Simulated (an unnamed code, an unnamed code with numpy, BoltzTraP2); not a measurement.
## LuInP2 (invented, CuAu-ordered zincblende type): electron mobility, acoustic against temperature, fitted and tested on a withheld row

System: LuInP2 (invented, CuAu-ordered zincblende type), 1 In, 1 Lu and 2 P in the cell, space group P-4m2. Cell as run: a = 4.189, b = 4.189, c = 5.984 Å, angles 90.0, 90.0, 90.0°, 4 atoms. From the study “What limits the mobility in LuInP2 (invented, CuAu-ordered zincblende type)”.

Method: DFT LDA, scalar-relativistic, plane waves, PAW (unnamed code). Settings shared by all rows: cutoff 420 eV. The relaxation-time mobilities include in-scattering, computed again from the inputs after a first pass without it. The continuum model cannot tell whether a carrier traps itself on a few atoms, as holes do in many halides and oxides. Two models stand side by side: the polaron model dresses the carrier and counts polar modes alone, while the relaxation-time model keeps the bare mass and adds acoustic and impurity scattering, so their mobilities need not agree. Hellwarth's formula also reads low where kT is well under the phonon energy, by about 3kT/2ħω. These are closed-form models on parabolic, isotropic bands, good for trends.

Models at n = N_ionised = 1e16 cm^-3; no intervalley or optical deformation scattering.

Computed values, one withheld:

```
temperature (K)  electron mobility, acoustic (cm²/Vs)
            100                                 34100
            150                                 18600
            200                                 12100
            300                                  6580
            400                                     ?
            500                                  3060
            700                                  1850
```

Choose a law, fit it, and give the withheld electron mobility, acoustic (temperature = 400 K).

**Law.** Phonon-limited mobilities often follow a power of the temperature over a limited range, a straight line of ln μ against ln T. Only rows from 200 K up are used. In symbols, ln μ = c0 + c1 ln T, with electron mobility, acoustic in cm²/Vs.

**Fit.** Least squares on 4 rows: the means are 5.94195 for ln T and 8.43548 for ln μ; the sums about the means are Sxx = 0.916402 and Sxy = -1.3738. So c1 = Sxy/Sxx = -1.4991 and c0 = 8.43548 − c1 × 5.94195 = 17.343.

```
temperature (K)    ln T    ln μ  computed      fit  computed − fit
            200  5.2983  9.4010     12100  12092.2             7.8
            300  5.7038  8.7918      6580   6584.2            -4.2
            500  6.2146  8.0262      3060   3061.6            -1.6
            700  6.5511  7.5229      1850   1848.7             1.3
```

The exponent is c1 = -1.5, so μ goes as T^-1.5 over this range. This recovers the T^(−3/2) law that the deformation-potential formula has built in.

**Prediction.** At temperature = 400 K, ln T = 5.9915, the fit gives ln μ = 8.3611, so the law predicts 4277.6 cm²/Vs. The computed value is 4270 cm²/Vs, 7.6 below the prediction (0.2 % of it). The row lies between fitted rows, so this is an interpolation.

Measured cost of this study's runs, whether or not they are used above (LDA, LuInP2, 4 atoms), all on 2 threads of Intel Xeon Platinum 8375C at 2.90GHz (Ice Lake), shared host:

| program | run | k-mesh | cutoff | dense mesh | runs | wall time |
| --- | --- | --- | --- | --- | --- | --- |
| unnamed code | SCF | 4×4×4 | 420 eV | – | 1 | 2.8 s |
| unnamed code | cell relaxation | 4×4×4 | 420 eV | – | 1 | 18 s |
| unnamed code | cell relaxation | 6×6×6 | 420 eV | – | 2 | 18 to 25 s each |
| unnamed code | SCF, dense-mesh levels and bands, from a saved state | 6×6×6 | 420 eV | 14×14×10 | 1 | 26 s |
| unnamed code | SCF and states at listed k-points, from a saved state | 6×6×6 | 420 eV | – | 3 | 6.1 to 27 s each |
| BoltzTraP2 | BoltzTraP2 interpolation and integration | – | – | 14×14×10 | 1 | 4.7 s |
| unnamed code | relaxation of atoms and states at listed k-points | 6×6×4 | 420 eV | – | 6 | 8.4 to 31 s each |
| unnamed code | SCF | 6×6×4 | 420 eV | – | 1 | 4.4 s |
| unnamed code | DFPT phonons | 6×6×6 | 420 eV | – | 1 | 3 min |

[Launcher and loader lines and one remark on files are left out of these logs.]

[Logs are printed without paths, hosts, clocks, repeated set-up lines and the standing remarks that a program may print on its own settings, such as how far it seeks lower states.]

[Hosts, paths, dates, database ids (printed as entryN), source tags and the programs' standing remarks are cut or masked in the printed files.]
